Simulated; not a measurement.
## Cd on Al(100), quarter in the top layer, both faces: core shifts and d bands

Wanted: the photoemission signature of Cd on Al(100), quarter in the top layer, both faces. Spin–orbit coupling is left out of the bands throughout.

Method: DFT, PBE, plane-wave PAW, default files, scalar-relativistic.

This is a report of a sequence of runs, with most program output left out.

**1. Set-up**

The cell holds 5 atoms: 5 Al. Its edges and angles: a = 2.857 Å, b = 2.857 Å, c = 22.080 Å, α = 90.0°, β = 90.0°, γ = 90.0°. It derives from Al. Vacuum lies along c.

**2. The clean face**

The clean face is the reference for what the added atoms change.

The input, input.yaml:

```yaml
crystal:
  lattice:
    - [2.856711396, 0.0, 0.0]
    - [0.0, 2.856711396, 0.0]
    - [0.0, 0.0, 22.08]
  atoms:
    - { symbol: Al, position: [0.0, 0.0, 0.682971014] }
    - { symbol: Al, position: [0.5, 0.5, 0.591485507] }
    - { symbol: Al, position: [0.0, 0.0, 0.5] }
    - { symbol: Al, position: [0.5, 0.5, 0.408514493] }
    - { symbol: Al, position: [0.0, 0.0, 0.317028986] }
kpoints:
  mp_grid: { grid: [14, 14, 1] }
scf:
  occupations: { method: fermi_dirac, width: 0.05 }
  n_extra_bands: 12
hamiltonian:
  xc: pbe
  pseudopotentials: { kind: paw }
output:
  forces: true
  write_potential: true
  volumetric_format: []
  efg: { contact_densities: true }
  dos:
    projected: true
    de: 0.05
    e_range: [-30, 12]
    method: { smearing: { sigma: 0.1, scheme: gaussian } }
relax:
  f_tol: 0.03
  max_steps: 50
  constraints: [{ sites: [2] }]
```

The run is started by

```
dft run input.yaml --threads 4 --pin off --max-ram 12288MiB --backend cpu --events-out ev --progress --plain --runs-dir out
```

The job ended after 4.2 s (4 threads of Arm Neoverse V2, shared host; peak memory 0.48 GiB).

Relaxation path:

```tsv
step	energy less that of the first step (eV)	largest force component (eV/Å)
1	0.0000	0.0774
2	-0.0054	0.0382
3	-0.0060	0.0130
```

The run keeps the 16 symmetry operations that it works with, so distortions that break them were not tested.

The atoms that moved most (Å):

```tsv
atom	dx	dy	dz	length
Al5	0.000	0.000	-0.092	0.092
Al1	0.000	0.000	0.092	0.092
Al4	0.000	0.000	-0.056	0.056
Al2	0.000	0.000	0.056	0.056
```

The relaxed structure:

```xyz
5
Lattice="2.8567 0.0000 0.0000 0.0000 2.8567 0.0000 0.0000 0.0000 22.0800" Properties=species:S:1:pos:R:3
Al    0.0000    0.0000   15.1720
Al    1.4284    1.4284   13.1157
Al    0.0000    0.0000   11.0400
Al    1.4284    1.4284    8.9643
Al    0.0000    0.0000    6.9080
```

Numbers from this step:

```
free energy                                    : -2686.5695 eV
energy at zero smearing                        : -2686.5578 eV
smearing term TS                               : 0.02327 eV
Fermi energy                                   : 1.371 eV
symmetry operations                            : 16
zero of energy                                 : Fermi level
share of occupied states in no projected shell : 0.0147 of the occupied states in the window
DOS at the Fermi level                         : 2.991 states/eV/cell
work function, upper face                      : 4.291 eV
work function, lower face                      : 4.291 eV
```

From the Fermi level. Planar mean, electrostatic potential against z:

z (Å), planar mean, electrostatic potential (eV) and a bar from the least value:
```
      0.0       4.29 ##############################
      0.5       4.29 ##############################
      1.0       4.29 ##############################
      1.5       4.29 ##############################
      2.0       4.29 ##############################
      2.5       4.29 ##############################
      3.0       4.29 ##############################
      3.5       4.28 ##############################
      4.0       4.26 ##############################
      4.5       4.18 ##############################
      5.0       3.89 #############################
      5.5       2.87 ##########################
      6.0      -0.36 #################
      6.5      -5.18 ###
      7.0      -5.85 #
      7.5      -4.52 #####
      8.0      -1.98 ############
      8.5      -5.30 ##
      9.0      -6.06 
      9.5      -4.92 ###
     10.0      -1.70 #############
     10.5      -4.89 ###
     11.0      -6.09 
     11.5      -5.36 ##
     12.0      -1.91 ############
     12.5      -4.39 #####
     13.0      -6.04 
     13.5      -5.61 #
     14.0      -2.28 ###########
     14.5      -3.87 ######
     15.0      -5.83 #
     15.5      -5.45 ##
     16.0      -1.25 ##############
     16.5       2.58 #########################
     17.0       3.79 #############################
     17.5       4.16 ##############################
     18.0       4.25 ##############################
     18.5       4.28 ##############################
     19.0       4.29 ##############################
     19.5       4.29 ##############################
     20.0       4.29 ##############################
     20.5       4.29 ##############################
     21.0       4.29 ##############################
     21.5       4.29 ##############################
```

The spectra weight each projected shell by its atomic cross section (Dirac–Hartree–Slater) and angular factor, for linear light with the analyser at 0° from the polarisation. Broadening, on top of any smearing of the DOS itself: a Gaussian of 0.2 eV and a Lorentzian of 0.05 eV plus 0.03 times the binding energy (full widths), Fermi edge at 300 K. Each atom is damped by exp[−depth/(λ cos θ)], θ = 0° from the normal, λ from the universal curve. Curves are cut 10 eV under the photon energy, above any shell that the free atom's threshold puts out of reach, or at the lower edge of the window: 11.2 eV at 21.2 eV, 12.4 eV at 60 eV, 12.4 eV at 1486.7 eV and 12.4 eV at 8047.8 eV. Dipole terms alone, which is rough above 3 keV; no background, satellites or final-state effects.

Share of each shell in the spectrum's area (%), by photon energy:

```tsv
shell	21.2 eV	60 eV	1486.7 eV	8047.8 eV
Al 3s	81.8	45.6	87.4	98.1
Al 3p	18.2	54.4	12.6	1.9
```

Cross sections used, in Mb an electron:

```tsv
shell	21.2 eV	60 eV	1486.7 eV	8047.8 eV
Al 3s	0.15	0.11	3.5e-4	4.3e-6
Al 3p	0.070	0.084	4.0e-5	1.0e-7
```

At the Fermi level the DOS is 2.99 states/eV a cell, and on the broadened curves Al 3p holds 69 % of the total there.

**3. Relaxation**

System of this step: Al9Cd. The cell holds 20 atoms: 2 Cd and 18 Al. Cell: a = 5.713 Å, b = 5.713 Å, c = 22.080 Å, α = 90.0°, β = 90.0°, γ = 90.0°. It derives from Al. How the cell was made: overlayer; added: Cd; how: quarter in the top layer, both faces. Regions: L1, 4 atoms (3 Al and 1 Cd); L2, 4 atoms (4 Al); L3, 4 atoms (4 Al); rest, 8 atoms (7 Al and 1 Cd). Vacuum lies along c.

The cut or typed positions aren't at rest, and spectra shift with geometry, so the relaxation comes first. 4 atoms are held to stand for the bulk.

The input, input.yaml:

```yaml
crystal:
  lattice:
    - [5.713422792, 0.0, 0.0]
    - [0.0, 5.713422792, 0.0]
    - [0.0, 0.0, 22.08]
  atoms:
    - { symbol: Cd, position: [0.0, 0.0, 0.682971014] }
    - { symbol: Al, position: [0.5, 0.0, 0.682971014] }
    - { symbol: Al, position: [0.0, 0.5, 0.682971014] }
    - { symbol: Al, position: [0.5, 0.5, 0.682971014] }
    - { symbol: Al, position: [0.25, 0.25, 0.591485507] }
    - { symbol: Al, position: [0.75, 0.25, 0.591485507] }
    - { symbol: Al, position: [0.25, 0.75, 0.591485507] }
    - { symbol: Al, position: [0.75, 0.75, 0.591485507] }
    - { symbol: Al, position: [0.0, 0.0, 0.5] }
    - { symbol: Al, position: [0.5, 0.0, 0.5] }
    - { symbol: Al, position: [0.0, 0.5, 0.5] }
    - { symbol: Al, position: [0.5, 0.5, 0.5] }
    - { symbol: Al, position: [0.25, 0.25, 0.408514493] }
    - { symbol: Al, position: [0.75, 0.25, 0.408514493] }
    - { symbol: Al, position: [0.25, 0.75, 0.408514493] }
    - { symbol: Al, position: [0.75, 0.75, 0.408514493] }
    - { symbol: Cd, position: [0.0, 0.0, 0.317028986] }
    - { symbol: Al, position: [0.5, 0.0, 0.317028986] }
    - { symbol: Al, position: [0.0, 0.5, 0.317028986] }
    - { symbol: Al, position: [0.5, 0.5, 0.317028986] }
kpoints:
  mp_grid: { grid: [6, 6, 1] }
scf:
  occupations: { method: fermi_dirac, width: 0.05 }
  n_extra_bands: 16
hamiltonian:
  xc: pbe
  pseudopotentials: { kind: paw }
output:
  forces: true
  write_potential: true
  volumetric_format: []
relax:
  f_tol: 0.03
  max_steps: 45
  constraints: [{ sites: [8, 9, 10, 11] }]
```

Wall time 32 s (4 threads); peak memory 1.6 GiB; 2.1 min of CPU time.

Step by step:

```tsv
step	energy less that of the first step (eV)	largest force component (eV/Å)
1	0.0000	0.8868
2	-0.2769	0.3225
3	-0.3578	0.1349
4	-0.3819	0.0124
5	-0.3819	0.0123
```

Forces are held to the 16 operations that the run works with; a distortion that breaks them can't arise in this run.

The atoms that moved most (Å):

```tsv
atom	dx	dy	dz	length
Cd17	0.000	0.000	-0.515	0.515
Cd1	0.000	0.000	0.515	0.515
Al20	0.000	0.000	-0.023	0.023
Al4	0.000	0.000	0.023	0.023
Al5	-0.008	-0.008	-0.012	0.016
Al6	0.008	-0.008	-0.012	0.016
Al7	-0.008	0.008	-0.012	0.016
Al8	0.008	0.008	-0.012	0.016
```

Numbers from this step:

* free energy: -26180.1765 eV
* energy at zero smearing: -26180.1322 eV
* smearing term TS: 0.08870 eV
* Fermi energy: 1.950 eV
* work function, upper face: 4.206 eV
* work function, lower face: 4.206 eV

The relaxation ends 19 meV an atom lower, with a largest force component of 0.012 eV/Å on the free atoms. For the work function, upper face, step 2 gave 4.29 eV; this run, with 20 atoms, gives 4.21 eV.

**4. Bands by layer**

This is the main run. States are solved along the surface zone's path and weighed by where they lie along the normal, since photoemission sees the top layers. The cell holds 4 small cells, so the bands are unfolded.

The input, input.yaml:

```yaml
crystal:
  lattice:
    - [5.713422792, 0.0, 0.0]
    - [0.0, 5.713422792, 0.0]
    - [0.0, 0.0, 22.08]
  atoms:
    - { symbol: Cd, position: [0.0, 0.0, 0.7062741071] }
    - { symbol: Al, position: [0.5, 0.0, 0.6830644156] }
    - { symbol: Al, position: [0.0, 0.5, 0.6830644156] }
    - { symbol: Al, position: [0.5, 0.5, 0.6840025317] }
    - { symbol: Al, position: [0.2486486785, 0.2486486785, 0.5909399962] }
    - { symbol: Al, position: [0.7513513215, 0.2486486785, 0.5909399962] }
    - { symbol: Al, position: [0.2486486785, 0.7513513215, 0.5909399962] }
    - { symbol: Al, position: [0.7513513215, 0.7513513215, 0.5909399962] }
    - { symbol: Al, position: [0.0, 0.0, 0.5] }
    - { symbol: Al, position: [0.5, 0.0, 0.5] }
    - { symbol: Al, position: [0.0, 0.5, 0.5] }
    - { symbol: Al, position: [0.5, 0.5, 0.5] }
    - { symbol: Al, position: [0.2486486785, 0.2486486785, 0.4090600038] }
    - { symbol: Al, position: [0.7513513215, 0.2486486785, 0.4090600038] }
    - { symbol: Al, position: [0.2486486785, 0.7513513215, 0.4090600038] }
    - { symbol: Al, position: [0.7513513215, 0.7513513215, 0.4090600038] }
    - { symbol: Cd, position: [0.0, 0.0, 0.2937258929] }
    - { symbol: Al, position: [0.5, 0.0, 0.3169355844] }
    - { symbol: Al, position: [0.0, 0.5, 0.3169355844] }
    - { symbol: Al, position: [0.5, 0.5, 0.3159974683] }
kpoints:
  mp_grid: { grid: [8, 8, 1] }
scf:
  occupations: { method: fermi_dirac, width: 0.05 }
  n_extra_bands: 22
hamiltonian:
  xc: pbe
  pseudopotentials: { kind: paw }
output:
  forces: true
  write_potential: true
  volumetric_format: []
  efg: { contact_densities: true }
  dos:
    projected:
      site_lists:
        layer_1: [3, 2, 1, 0]
        layer_2: [4, 5, 6, 7]
        layer_3: [8, 9, 10, 11]
        other_layers: [12, 13, 14, 15, 16, 17, 18, 19]
    de: 0.05
    e_range: [-30, 12]
    method: { smearing: { sigma: 0.15, scheme: gaussian } }
  eigenstates:
    kpoints:
      - [0.0, 0.0, 0.0]
      - [-0.07142857, -0.07142857, 0.0]
      - [-0.14285714, -0.14285714, 0.0]
      - [-0.21428571, -0.21428571, 0.0]
      - [-0.28571429, -0.28571429, 0.0]
      - [-0.35714286, -0.35714286, 0.0]
      # [... 24 more points ...]
      - [0.0, -0.2, 0.0]
      - [0.0, -0.1, 0.0]
    e_range: [-8.0, 4.0]
    unfold:
      supercell_matrix: [[2, 0, 0], [0, 2, 0], [0, 0, 1]]
      layers:
        axis: 3
        edges: [0.130804, 0.431794, 0.431894, 0.568104, 0.568204, 0.887432]
```

It took 40 s on 4 threads; peak memory 2 GiB; 2.6 min of CPU time.

This step gave:

- free energy: -26180.3695 eV
- energy at zero smearing: -26180.3438 eV
- smearing term TS: 0.05154 eV
- Fermi energy: 1.959 eV
- share of occupied states in no projected shell: 0.0133 of the occupied states in the window
- DOS at the Fermi level: 6.388 states/eV/cell
- work function, upper face: 4.215 eV
- work function, lower face: 4.215 eV

A(k,E), total over k along the path and E. Zero: Fermi level.

Ten even steps from '_' (0.01 eV⁻¹) to '@' (5.05 eV⁻¹), each cell a mean:
```
--++==--..__----::--==::--......==--::::__..__::______..--****..++++--
::....--..==::::**::--::::::..::::--..__..::____::::----..::..==**..::
..--++####..__==..--....______________::++__::__....::::::__%%%%::--..
%%++##--..::==::::====____________--==--______..::::......--==....==%%
====..--..**::..==....::::..__..::--::..__::__++____..----::__++++**==
..==--::##..====__::____..::::::..__..__....::__------::::____..**==..
%%++##==::--++::--__________________::::..::..__--::::..______++**==%%
==++::..::**..==..______________________::::::::__________..++....**==
::==--##==..--..::..__________________==--::..::________..==..__++**::
@@++==::..::--..__..::____________..::......::..__..::====..__==..::@@
::--::..++..__::______::::......::::____::==::__======::..__==::..==::
++==--==__..____::________......________==::__......______--..__++..++
..::::..__::______::__________________::__....++______..==--..++..++..
__::..__::__::______::::________..::::____::==__::--====....++..==____
____..::______..________::::::::::________......----..____--..--::____
____::..__::__....______________________....--==______::++::----______
______..::__::__::..__________________..::__....==++++==..--==________
______::__________..::______________::..____::--::......++--__________
________::::__::______::::..__..::::______::__------++++..____________
________..__::__::______..::::::________::__::__----..________________
__________--__..__::__________________::____..::______________________
____________::::____::::__________::::____::..________________________
```
Columns: k along the path (Å⁻¹) from 0 to 3.75; rows upwards: E (eV) from -7.7 to 3.60.

A(k,E), top over k along the path and E. Zero: Fermi level.

Ten even steps from '_' (0.00 eV⁻¹) to '@' (1.69 eV⁻¹), each cell a mean:
```
--**====__..----::==----::..::..------::__::__::______..--++%%..****--
::....--..==::::##::--::::::::::::--..__..--____::------..--..**##..::
..--****%%::..==::--....______________--++__--__::..::::::__##@@::--..
@@**%%--..::++::::++==____________::++--______..::::......====..::++@@
++==..==..##::..==....--::..__..::--::..__::__**__....------__--****++
..++::--%%::====__..____..::--::..______....--__======----..__..**==..
@@**%%==::--==--::__________________..--..::..__------..______++====@@
++==::....**::--..______________________::::::--__________..++....##++
::==::**==..--..::..__________________====::::--________..==..__**==::
%%==++--..::::..__::::..__________..::::....::......::====..__++..::%%
::----..==____--______::--::..::--::____..++--__======::..__++::..++::
----::--__..____--________......________==::__......______--::__**..--
....::::__::______--..______________..--____..++______..++--..**..--..
__..::__--__::______::--..______..----____..++__----++++....**::::____
____..::______..________::--------________....::==--::____==..::..____
____....__--__....______________________......++____..--**--::::______
________--__::__::..__________________..::__....++**##++..::::________
______..__..__..__..::______________::..____::::::......--::__________
________..--__::______::::..__..::::______--__--..::----______________
____________--__::______..::::::________--__::__::..__________________
__________::__..__--__________________::__......______________________
____________..::____::::__________::::____::__________________________
```
Columns: k along the path (Å⁻¹) from 0 to 3.75; rows upwards: E (eV) from -7.7 to 3.60.

[end of part 1 of 3]

[Logs are printed without paths, hosts, clocks, repeated set-up lines and the standing remarks that a program may print on its own settings, such as how far it seeks lower states.]

[Hosts, paths, dates, database ids (printed as entryN), source tags and the programs' standing remarks are cut or masked in the printed files.]

[Maps of the electrostatic potential energy from the program leave out the sawtooth potential of an applied field or a dipole correction, so their vacuum need not be flat; work functions include it.]
